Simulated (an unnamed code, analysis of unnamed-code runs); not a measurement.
## Rb2MgCl4 (I4/mmm), nudged elastic band: V_Cl hop (3.5 Å) (q = 0)

How high is the barrier when Cl changes place in Rb2MgCl4 (I4/mmm)? The case: V_Cl hop (3.5 Å), charge 0, in a cell of 56 host atoms with 1 Cl taken out.

Calculated with the unnamed code; plane-wave PAW DFT, PBEsol; nudged elastic band between two relaxed defect structures.

## 1. Starting point

The cell holds 55 atoms: 16 Rb, 8 Mg and 31 Cl. Cell: a = 9.932 Å, b = 9.932 Å, c = 16.039 Å, α = 90.0°, β = 90.0°, γ = 90.0°. It derives from Rb2MgCl4 (space group I4/mmm). Nearest the centre at fractional (0.125, 0.625, 0.500): Cl26 at 1.76 Å, Mg20 at 1.76 Å, Rb15 at 2.88 Å, Rb17 at 2.88 Å, Cl24 at 3.05 Å, Cl22 at 3.05 Å, Cl12 at 3.93 Å, Mg47 at 3.93 Å.

The cell's shortest repeat is 9.9 Å.

## 2. Relaxation of the start point, charge 0

A barrier is counted from a minimum, so both ends are relaxed first. Small random displacements break the symmetry of the ideal sites, so that the defect can distort if it gains by it. The cell holds an odd number of electrons, so the run is spin-polarised with the moment held at 1 μB.

Contents of q0_M1.start/input.yaml:

```yaml
crystal:
  lattice:
    - [9.93179577, 0.0, 0.0]
    - [0.0, 9.93179577, 0.0]
    - [0.0, 0.0, 16.03920526]
  atoms:
    - { symbol: Rb, position: [0.0, 0.0, 0.35750608] }
    - { symbol: Rb, position: [0.25, 0.25, 0.85750608] }
    - { symbol: Rb, position: [0.0, 0.0, 0.64249392] }
    - { symbol: Rb, position: [0.25, 0.25, 0.14249392] }
    - { symbol: Mg, position: [0.0, 0.0, 0.0] }
    - { symbol: Mg, position: [0.25, 0.25, 0.5] }
    - { symbol: Cl, position: [0.0, 0.0, 0.15533197] }
    - { symbol: Cl, position: [0.25, 0.25, 0.65533197] }
    - { symbol: Cl, position: [0.0, 0.0, 0.84466803] }
    - { symbol: Cl, position: [0.25, 0.25, 0.34466803] }
    - { symbol: Cl, position: [0.0, 0.25, 0.0] }
    - { symbol: Cl, position: [0.25, 0.0, 0.5] }
    - { symbol: Cl, position: [0.0, 0.25, 0.5] }
    - { symbol: Cl, position: [0.25, 0.0, 0.0] }
    - { symbol: Rb, position: [0.0, 0.5, 0.35750608] }
    - { symbol: Rb, position: [0.25, 0.75, 0.85750608] }
    - { symbol: Rb, position: [0.0, 0.5, 0.64249392] }
    - { symbol: Rb, position: [0.25, 0.75, 0.14249392] }
    - { symbol: Mg, position: [0.0, 0.5, 0.0] }
    - { symbol: Mg, position: [0.25, 0.75, 0.5] }
    - { symbol: Cl, position: [0.0, 0.5, 0.15533197] }
    - { symbol: Cl, position: [0.25, 0.75, 0.65533197] }
    - { symbol: Cl, position: [0.0, 0.5, 0.84466803] }
    - { symbol: Cl, position: [0.25, 0.75, 0.34466803] }
    - { symbol: Cl, position: [0.0, 0.75, 0.0] }
    - { symbol: Cl, position: [0.0, 0.75, 0.5] }
    - { symbol: Cl, position: [0.25, 0.5, 0.0] }
    - { symbol: Rb, position: [0.5, 0.0, 0.35750608] }
    - { symbol: Rb, position: [0.75, 0.25, 0.85750608] }
    - { symbol: Rb, position: [0.5, 0.0, 0.64249392] }
    - { symbol: Rb, position: [0.75, 0.25, 0.14249392] }
    - { symbol: Mg, position: [0.5, 0.0, 0.0] }
    - { symbol: Mg, position: [0.75, 0.25, 0.5] }
    - { symbol: Cl, position: [0.5, 0.0, 0.15533197] }
    - { symbol: Cl, position: [0.75, 0.25, 0.65533197] }
    - { symbol: Cl, position: [0.5, 0.0, 0.84466803] }
    - { symbol: Cl, position: [0.75, 0.25, 0.34466803] }
    - { symbol: Cl, position: [0.5, 0.25, 0.0] }
    - { symbol: Cl, position: [0.75, 0.0, 0.5] }
    - { symbol: Cl, position: [0.5, 0.25, 0.5] }
    - { symbol: Cl, position: [0.75, 0.0, 0.0] }
    - { symbol: Rb, position: [0.5, 0.5, 0.35750608] }
    - { symbol: Rb, position: [0.75, 0.75, 0.85750608] }
    - { symbol: Rb, position: [0.5, 0.5, 0.64249392] }
    - { symbol: Rb, position: [0.75, 0.75, 0.14249392] }
    - { symbol: Mg, position: [0.5, 0.5, 0.0] }
    - { symbol: Mg, position: [0.75, 0.75, 0.5] }
    - { symbol: Cl, position: [0.5, 0.5, 0.15533197] }
    - { symbol: Cl, position: [0.75, 0.75, 0.65533197] }
    - { symbol: Cl, position: [0.5, 0.5, 0.84466803] }
    - { symbol: Cl, position: [0.75, 0.75, 0.34466803] }
    - { symbol: Cl, position: [0.5, 0.75, 0.0] }
    - { symbol: Cl, position: [0.75, 0.5, 0.5] }
    - { symbol: Cl, position: [0.5, 0.75, 0.5] }
    - { symbol: Cl, position: [0.75, 0.5, 0.0] }
basis:
  ecutwfc: 420
  xc_grid: 2
hamiltonian:
  xc: pbesol
kpoints:
  mp_grid: { grid: [1, 1, 1], shift: [0.25, 0.25, 0.25] }
magnetization:
  spin_polarized: true
  initial_magnetization: 1
  spin_locking: { lock_magnetization: hard }
scf:
  occupations: { method: fixed }
  max_iter: 150
output:
  forces: true
relax:
  f_tol: 0.02
  max_steps: 70
  random_displacement: { amplitude: 0.03, seed: 7272 }
```

Launch:

```
> dft run input.yaml --threads 32 --pin off --max-ram 84787MiB --backend cuda --events-out ev --progress --plain --runs-dir out --max-vram 78GiB
```

Numbers of over 12 decimals in the logs are rounded to 6 here.

Output:

```text
[... repeated set-up lines and file paths are left out, and long positions are rounded to six places ...]
The last accepted step is kept in <dir> (removed where the run ends without a failure and the disk answers)
Engine: dft, aarch64-unknown-linux-gnu
Pseudopotentials: kind: paw
Pseudopotential: Rb, paw, valence charge 9, recommended cutoff 420 eV (normal), Rb.paw
Pseudopotential: Mg, paw, valence charge 10, recommended cutoff 420 eV (normal), Mg.paw
Pseudopotential: Cl, paw, valence charge 7, recommended cutoff 420 eV (normal), Cl.paw
Functional definition: PBEsol
  exchange = pbesol_x
  correlation = pbesol_c
[...]
Crystal: 55 atoms, lattice volume = 1582.116 Å³
Basis set: ecut = 420 eV, 31017 PW (Γ), exchange–correlation on 144×144×216 points (8 copies of the dense FFT grid, shifted against one another)
Bands: 276, of which v1, the nominal top of the filled ones, is band 221 counted from 1 (220 counted from 0)
Symmetry: 1 space group operations
k-points: 1
Non-local potential: Rb, projectors of the file, l = 0: 3, l = 1: 2, l = 2: 2
Non-local potential: Mg, projectors of the file, l = 0: 3, l = 1: 2, l = 2: 1
Non-local potential: Cl, projectors of the file, l = 0: 2, l = 1: 2, l = 2: 2
PAW form: soft (Blöchl's): semilocal exchange-correlation on the pseudo side does not see the compensation charge
PAW frozen core: Rb, regenerated for the run's functional, and the local potential with it (the file was generated under x = pbe(κ = 0.804, μ = 0.219515), c = pbe(β = 0.066725))
PAW frozen core: Mg, regenerated for the run's functional, and the local potential with it (the file was generated under x = pbe(κ = 0.804, μ = 0.219515), c = pbe(β = 0.066725))
PAW frozen core: Cl, regenerated for the run's functional, and the local potential with it (the file was generated under x = pbe(κ = 0.804, μ = 0.219515), c = pbe(β = 0.066725))
PAW one-centre angular grid: Rb, 110 points (default); XC on 64 Gauss nodes
PAW one-centre angular grid: Mg, 110 points (default); XC on 64 Gauss nodes
PAW one-centre angular grid: Cl, 110 points (default); XC on 64 Gauss nodes
Initial density: superposition of atomic densities (chi_scale 0.1, normalization cell, long waves kept (reshape's long-wave potential 0.35 eV rms))
Starting moments: Σ|m| = 1 μB on 55 of 55 sites
Initial wavefunctions: pseudopotential atomic-orbital guess
[...]
Functional: x = pbesol(κ = 0.804, μ = 0.123457), c = pbesol(β = 0.046)
SCF iter   1: F=—  HF=-99777.231040 eV  |F-HF|=—  |Δ(HF+E_count)|=         —  Δρ=2.12e-2 (↑2.06e-2 ↓2.12e-2)  dr2=4.78e1  dr2_m=3.67e-2  M=1.000 μB ∫|m|=1.026 μB  β_m=0.30  ethr=3.10e-3  ⟨swp⟩=5.0  Hψ=1866  notcnv=0  defer=106
preconditioner: auto → Resta (q_TF=auto, 2.205 Å⁻¹)  ε∞=2.9  [insulator: Δε(μ)=1.579 eV  Ē_g=12.469 eV  n_scr=294 (ndim 8)  ℏωp=17.3 eV  f_vac=0.016  ε∞_Penn≈2.9]
spin=Collinear: Resta preconditioning applied to the charge; magnetization (m = ρ↑ − ρ↓) channel mixes plain (no charge-response kernel on spin).
SCF iter   2: F=—  HF=-99765.671507 eV  |F-HF|=—  |Δ(HF+E_count)|=    1.16e1  Δρ=1.28e-2 (↑1.23e-2 ↓1.28e-2)  dr2=1.88e1  dr2_m=2.10e-2  M=1.000 μB ∫|m|=1.058 μB  β_m=0.53  ethr=3.10e-3  ⟨swp⟩=3.0  Hψ=904  notcnv=0  defer=107
[...]
SCF iter   9: F=-99758.117765 eV  HF=-99758.117765 eV  |F-HF|=1.66e-7  |Δ(HF+E_count)|=   4.21e-6  Δρ=1.57e-6 (↑1.57e-6 ↓1.55e-6)  dr2=1.82e-7  dr2_m=4.48e-11  M=1.000 μB ∫|m|=1.023 μB  ethr=5.12e-10  ⟨swp⟩=1.0  Hψ=1454  notcnv=0
SCF 1 converged in 9 iterations: F = -99758.117765 eV  dr2 = 1.82e-7
  greatest PAW one-centre occupation: 1.000 electrons in one spin orbital (limit 2), on the Mg atom at site 46 (counted from 0), in its partial waves of l = 0
relax step   1: F+E_penalty+E_count = -99758.11776523 eV  Δ(F+E_penalty+E_count) = +0.000e0 eV  max|allowed force component| = 3.119e-1 eV/Å  Δτ_max = 0.0000 Å  (9 SCF iters, dr2 threshold 1.00e-5 eV, accepted)
[... the SCF cycles and remarks between the steps are left out from here to the last step ...]
relax step   2: F+E_penalty+E_count = -99758.18463845 eV  Δ(F+E_penalty+E_count) = -6.687e-2 eV  max|allowed force component| = 2.121e-1 eV/Å  Δτ_max = 0.0643 Å  (5 SCF iters, dr2 threshold 6.08e-6 eV, accepted)
relax step   3: F+E_penalty+E_count = -99758.21577639 eV  Δ(F+E_penalty+E_count) = -3.114e-2 eV  max|allowed force component| = 3.230e-2 eV/Å  Δτ_max = 0.0739 Å  (6 SCF iters, dr2 threshold 2.81e-6 eV, accepted)
[...]
SCF 4 converged in 6 iterations: F = -99758.216918 eV  dr2 = 1.98e-8
relax step   4: F+E_penalty+E_count = -99758.21691802 eV  Δ(F+E_penalty+E_count) = -1.142e-3 eV  max|allowed force component| = 8.957e-3 eV/Å  Δτ_max = 0.0189 Å  (6 SCF iters, accepted)
SCF converged after 6 iterations
[...]
F+E_penalty+E_count = -99758.21691802 eV   max|allowed force component| = 8.957e-3 eV/Å
  atoms:
    - { symbol: Rb, position: [0.001048, 0.000132, 0.358764] }
    - { symbol: Rb, position: [0.250353, 0.250889, 0.857881] }
    - { symbol: Rb, position: [0.001100, 2.7647235120346273e-5, 0.641501] }
    - { symbol: Rb, position: [0.250168, 0.250932, 0.142559] }
    - { symbol: Mg, position: [0.000395, 0.000291, 0.000115] }
    - { symbol: Mg, position: [0.250266, 0.259259, 0.500200] }
    - { symbol: Cl, position: [0.000615, 0.000365, 0.155693] }
    - { symbol: Cl, position: [0.250123, 0.260146, 0.655051] }
    - { symbol: Cl, position: [0.000918, 0.000223, 0.844463] }
    - { symbol: Cl, position: [0.250086, 0.260210, 0.345433] }
    - { symbol: Cl, position: [0.000381, 0.250133, 2.3854585681609343e-5] }
    - { symbol: Cl, position: [0.250171, 0.000102, 0.500217] }
    - { symbol: Cl, position: [0.000399, 0.253983, 0.500290] }
    - { symbol: Cl, position: [0.250290, 0.000199, 0.000188] }
    - { symbol: Rb, position: [2.3229351235445294e-5, 0.500351, 0.357437] }
    - { symbol: Rb, position: [0.250239, 0.749584, 0.857892] }
    - { symbol: Rb, position: [2.922770960168635e-6, 0.500418, 0.642781] }
    - { symbol: Rb, position: [0.250420, 0.749584, 0.142518] }
    - { symbol: Mg, position: [0.000207, 0.500282, 0.000132] }
    - { symbol: Mg, position: [0.250184, 0.740196, 0.500173] }
    - { symbol: Cl, position: [7.918866058089195e-5, 0.500230, 0.155234] }
    - { symbol: Cl, position: [0.250276, 0.740415, 0.655145] }
    - { symbol: Cl, position: [0.000193, 0.500392, 0.844950] }
    - { symbol: Cl, position: [0.250439, 0.740267, 0.345317] }
    - { symbol: Cl, position: [0.000186, 0.750455, 0.000141] }
    - { symbol: Cl, position: [0.000320, 0.746646, 0.500187] }
    - { symbol: Cl, position: [0.250328, 0.500366, 0.000135] }
    - { symbol: Rb, position: [0.499510, 0.000106, 0.358745] }
    - { symbol: Rb, position: [0.750203, 0.250412, 0.857723] }
    - { symbol: Rb, position: [0.499284, 0.000223, 0.641467] }
    - { symbol: Rb, position: [0.750455, 0.250276, 0.142656] }
    - { symbol: Mg, position: [0.500182, 0.000289, 0.000129] }
    - { symbol: Mg, position: [0.750203, 0.250783, 0.500191] }
    - { symbol: Cl, position: [0.499923, 6.0794023543152367e-5, 0.155671] }
    - { symbol: Cl, position: [0.750246, 0.249313, 0.655593] }
    - { symbol: Cl, position: [0.499695, 0.000516, 0.844465] }
    - { symbol: Cl, position: [0.750412, 0.249154, 0.344867] }
    - { symbol: Cl, position: [0.500239, 0.250135, 0.000266] }
    - { symbol: Cl, position: [0.750280, 0.000221, 0.500329] }
    - { symbol: Cl, position: [0.500032, 0.253824, 0.500186] }
    - { symbol: Cl, position: [0.750289, 0.000404, -6.355490193064034e-5] }
    - { symbol: Rb, position: [0.500412, 0.500189, 0.357446] }
    - { symbol: Rb, position: [0.750406, 0.750184, 0.857725] }
    - { symbol: Rb, position: [0.500411, 0.500070, 0.642752] }
    - { symbol: Rb, position: [0.750143, 0.750292, 0.142639] }
    - { symbol: Mg, position: [0.500442, 0.500276, 0.000149] }
    - { symbol: Mg, position: [0.750215, 0.749629, 0.500179] }
    - { symbol: Cl, position: [0.500555, 0.500488, 0.155223] }
    - { symbol: Cl, position: [0.750136, 0.751084, 0.655631] }
    - { symbol: Cl, position: [0.500467, 0.500077, 0.844948] }
    - { symbol: Cl, position: [0.750071, 0.751299, 0.344840] }
    - { symbol: Cl, position: [0.500433, 0.750438, -0.000113] }
    - { symbol: Cl, position: [0.750207, 0.500207, 0.500149] }
    - { symbol: Cl, position: [0.500113, 0.746648, 0.500285] }
    - { symbol: Cl, position: [0.750330, 0.500197, 4.288018125004918e-5] }
```

It took 3.8 s on 1 × NVIDIA GB200 with 32 threads of Arm Neoverse V2, shared host; peak memory 1.4 GiB.

The steps of the relaxation:

```tsv
step	energy less that of the first step (eV)	largest force component (eV/Å)
1	0.0000	0.3119
2	-0.0669	0.2121
3	-0.0980	0.0323
4	-0.0992	0.0090
```

The atoms that moved most (Å, from the sites as typed, ahead of the random displacement, the mean shift of all atoms taken out):

```tsv
atom	dx	dy	dz	length
Mg20	-0.001	-0.100	0.000	0.100
Cl10	-0.002	0.099	0.010	0.100
Cl24	0.002	-0.099	0.008	0.099
Cl8	-0.001	0.098	-0.007	0.099
Cl22	0.000	-0.098	-0.005	0.098
Mg6	0.000	0.090	0.001	0.090
Cl13	0.001	0.037	0.002	0.037
Cl40	-0.002	0.036	0.000	0.036
```

Neighbours of Cl26 at the end:

```tsv
atom	distance (Å)
Mg20	2.482
Mg47	2.484
Rb17	3.348
Rb15	3.351
Rb3	3.387
Rb1	3.389
Cl53	3.487
Cl22	3.513
Cl24	3.514
Cl51	3.520
Cl49	3.520
Cl12	3.535
Cl39	3.537
```

Read from the output:

* free energy: -99758.2169 eV
* total moment: 1 μB
* integral of the absolute spin density: 1.024 μB
* spin contamination: 0.001326
* r.m.s. move of the farther half of the atoms: 0.004748 Å
* largest move from the ideal geometry of this structure, a common shift of the far atoms taken out: 0.1047 Å

The relaxation gained 0.099 eV and ended with a largest force component of 0.0090 eV/Å.

## 3. Relaxation of the end point, charge 0

The end point is relaxed in the same cell and settings, so that the two energies compare. Atoms more than 3.2 Å from the middle of the hop start where the first relaxation left them, the nearer ones on or close to their ideal places, with small random displacements.

Contents of q0_M1.end/input.yaml:

```yaml
crystal:
  lattice:
    - [9.93179577, 0.0, 0.0]
    - [0.0, 9.93179577, 0.0]
    - [0.0, 0.0, 16.03920526]
  atoms:
    - { symbol: Rb, position: [0.00073295, -0.00011466, 0.35863583] }
    - { symbol: Rb, position: [0.25003816, 0.25064232, 0.85775313] }
[... 3 atom lines left out ...]
    - { symbol: Mg, position: [0.24995061, 0.25901249, 0.50007138] }
[... 5 atom lines left out ...]
    - { symbol: Cl, position: [0.2498558, -0.00014504, 0.50008912] }
    - { symbol: Cl, position: [8.371e-05, 0.25373594, 0.50016226] }
[... 1 atom line left out ...]
    - { symbol: Rb, position: [0.0, 0.5, 0.35750608] }
[... 1 atom line left out ...]
    - { symbol: Rb, position: [0.0, 0.5, 0.64249392] }
[... 2 atom lines left out ...]
    - { symbol: Mg, position: [0.25, 0.75, 0.5] }
[... 1 atom line left out ...]
    - { symbol: Cl, position: [0.25, 0.75, 0.65533197] }
[... 1 atom line left out ...]
    - { symbol: Cl, position: [0.25, 0.75, 0.34466803] }
[... 1 atom line left out ...]
    - { symbol: Cl, position: [0.25, 0.5, 0.5] }
[... 20 atom lines left out ...]
    - { symbol: Mg, position: [0.74989951, 0.74938194, 0.50005034] }
[... 5 atom lines left out ...]
    - { symbol: Cl, position: [0.74989205, 0.49995974, 0.50002125] }
    - { symbol: Cl, position: [0.49979786, 0.74640146, 0.50015731] }
    - { symbol: Cl, position: [0.75001525, 0.49995021, -8.529e-05] }
basis:
  ecutwfc: 420
  xc_grid: 2
hamiltonian:
  xc: pbesol
kpoints:
  mp_grid: { grid: [1, 1, 1], shift: [0.25, 0.25, 0.25] }
magnetization:
  spin_polarized: true
  initial_magnetization: 1
  spin_locking: { lock_magnetization: hard }
scf:
  occupations: { method: fixed }
  max_iter: 150
output:
  forces: true
relax:
  f_tol: 0.02
  max_steps: 70
  random_displacement: { amplitude: 0.01, seed: 7272 }
```

Output:

```text
[...]
Crystal: 55 atoms, lattice volume = 1582.116 Å³
Basis set: ecut = 420 eV, 31017 PW (Γ), exchange–correlation on 144×144×216 points (8 copies of the dense FFT grid, shifted against one another)
Bands: 276, of which v1, the nominal top of the filled ones, is band 221 counted from 1 (220 counted from 0)
Symmetry: 1 space group operations
k-points: 1
[...]
Starting moments: Σ|m| = 1 μB on 55 of 55 sites
[...]
SCF iter   1: F=—  HF=-99777.228241 eV  |F-HF|=—  |Δ(HF+E_count)|=         —  Δρ=2.12e-2 (↑2.06e-2 ↓2.12e-2)  dr2=4.77e1  dr2_m=3.68e-2  M=1.000 μB ∫|m|=1.027 μB  β_m=0.30  ethr=3.10e-3  ⟨swp⟩=5.0  Hψ=1866  notcnv=0  defer=104
[...]
SCF iter   2: F=—  HF=-99765.698966 eV  |F-HF|=—  |Δ(HF+E_count)|=    1.15e1  Δρ=1.28e-2 (↑1.23e-2 ↓1.28e-2)  dr2=1.86e1  dr2_m=2.08e-2  M=1.000 μB ∫|m|=1.023 μB  β_m=0.53  ethr=3.10e-3  ⟨swp⟩=3.5  Hψ=1025  notcnv=0  defer=107
[...]
- { symbol: Rb, position: [0.000250, 0.500378, 0.357388] }
    - { symbol: Rb, position: [0.249328, 0.750683, 0.857804] }
    - { symbol: Rb, position: [0.000221, 0.500420, 0.642772] }
    - { symbol: Rb, position: [0.249467, 0.750750, 0.142333] }
    - { symbol: Mg, position: [7.326635086215422e-5, 0.500452, 7.24740055002153e-5] }
    - { symbol: Mg, position: [0.240039, 0.750828, 0.500069] }
[...]
- { symbol: Mg, position: [0.500059, 0.000514, 6.823073049000662e-5] }
    - { symbol: Mg, position: [0.750609, 0.250695, 0.500086] }
[...]
- { symbol: Rb, position: [0.499891, 0.501543, 0.358544] }
    - { symbol: Rb, position: [0.750788, 0.750529, 0.857771] }
    - { symbol: Rb, position: [0.499937, 0.501369, 0.641621] }
    - { symbol: Rb, position: [0.750715, 0.750697, 0.142328] }
    - { symbol: Mg, position: [0.500076, 0.500742, 0.000121] }
    - { symbol: Mg, position: [0.759344, 0.750697, 0.500092] }
[...]
- { symbol: Cl, position: [0.500240, 0.750671, -0.000131] }
    - { symbol: Cl, position: [0.754026, 0.500804, 0.499982] }
    - { symbol: Cl, position: [0.499905, 0.750618, 0.500162] }
    - { symbol: Cl, position: [0.749968, 0.500463, 1.7832983693766934e-5] }
[key lines of the parts left out:]
SCF converged after 3 iterations
```

Run time: 3.8 s. Hardware: 1 × NVIDIA GB200 with 32 threads; peak memory 1.4 GiB.

Relaxation path:

```tsv
step	energy less that of the first step (eV)	largest force component (eV/Å)
1	0.0000	0.3554
2	-0.0443	0.2626
3	-0.0653	0.1001
4	-0.0698	0.0129
5	-0.0698	0.0129
```

The atoms that moved most (Å, from the sites as typed, ahead of the random displacement):

```tsv
atom	dx	dy	dz	length
Mg20	-0.100	0.007	0.000	0.100
Cl49	0.094	-0.007	-0.009	0.095
Mg47	0.093	0.012	0.000	0.094
Cl51	0.093	-0.006	0.007	0.094
Cl22	-0.093	0.007	-0.005	0.094
Cl24	-0.092	0.006	0.006	0.092
Cl8	0.012	-0.090	0.007	0.091
Cl10	0.012	-0.089	-0.010	0.090
```

Neighbours of Cl26 at the end:

```tsv
atom	distance (Å)
Mg6	2.483
Mg20	2.483
Rb17	3.347
Rb15	3.347
Rb44	3.392
Rb42	3.392
Cl13	3.488
Cl22	3.513
Cl24	3.513
Cl10	3.517
Cl8	3.517
Cl54	3.536
Cl40	3.539
```

Read from the output:

```
free energy                                                                                       : -99758.2168 eV
total moment                                                                                      : 1 μB
integral of the absolute spin density                                                             : 1.024 μB
spin contamination                                                                                : 0.001328
r.m.s. move of the farther half of the atoms                                                      : 0.004847 Å
largest move from the ideal geometry of this structure, a common shift of the far atoms taken out : 0.1040 Å
```

The relaxation gained 0.070 eV and ended with a largest force component of 0.013 eV/Å. The end lies within 1 meV of the start.

(Part 1 of 3 ends here.)

[Logs are printed without paths, hosts, clocks, repeated set-up lines and the standing remarks that a program may print on its own settings, such as how far it seeks lower states.]

[Hosts, paths, dates, database ids (printed as entryN), source tags and the programs' standing remarks are cut or masked in the printed files.]
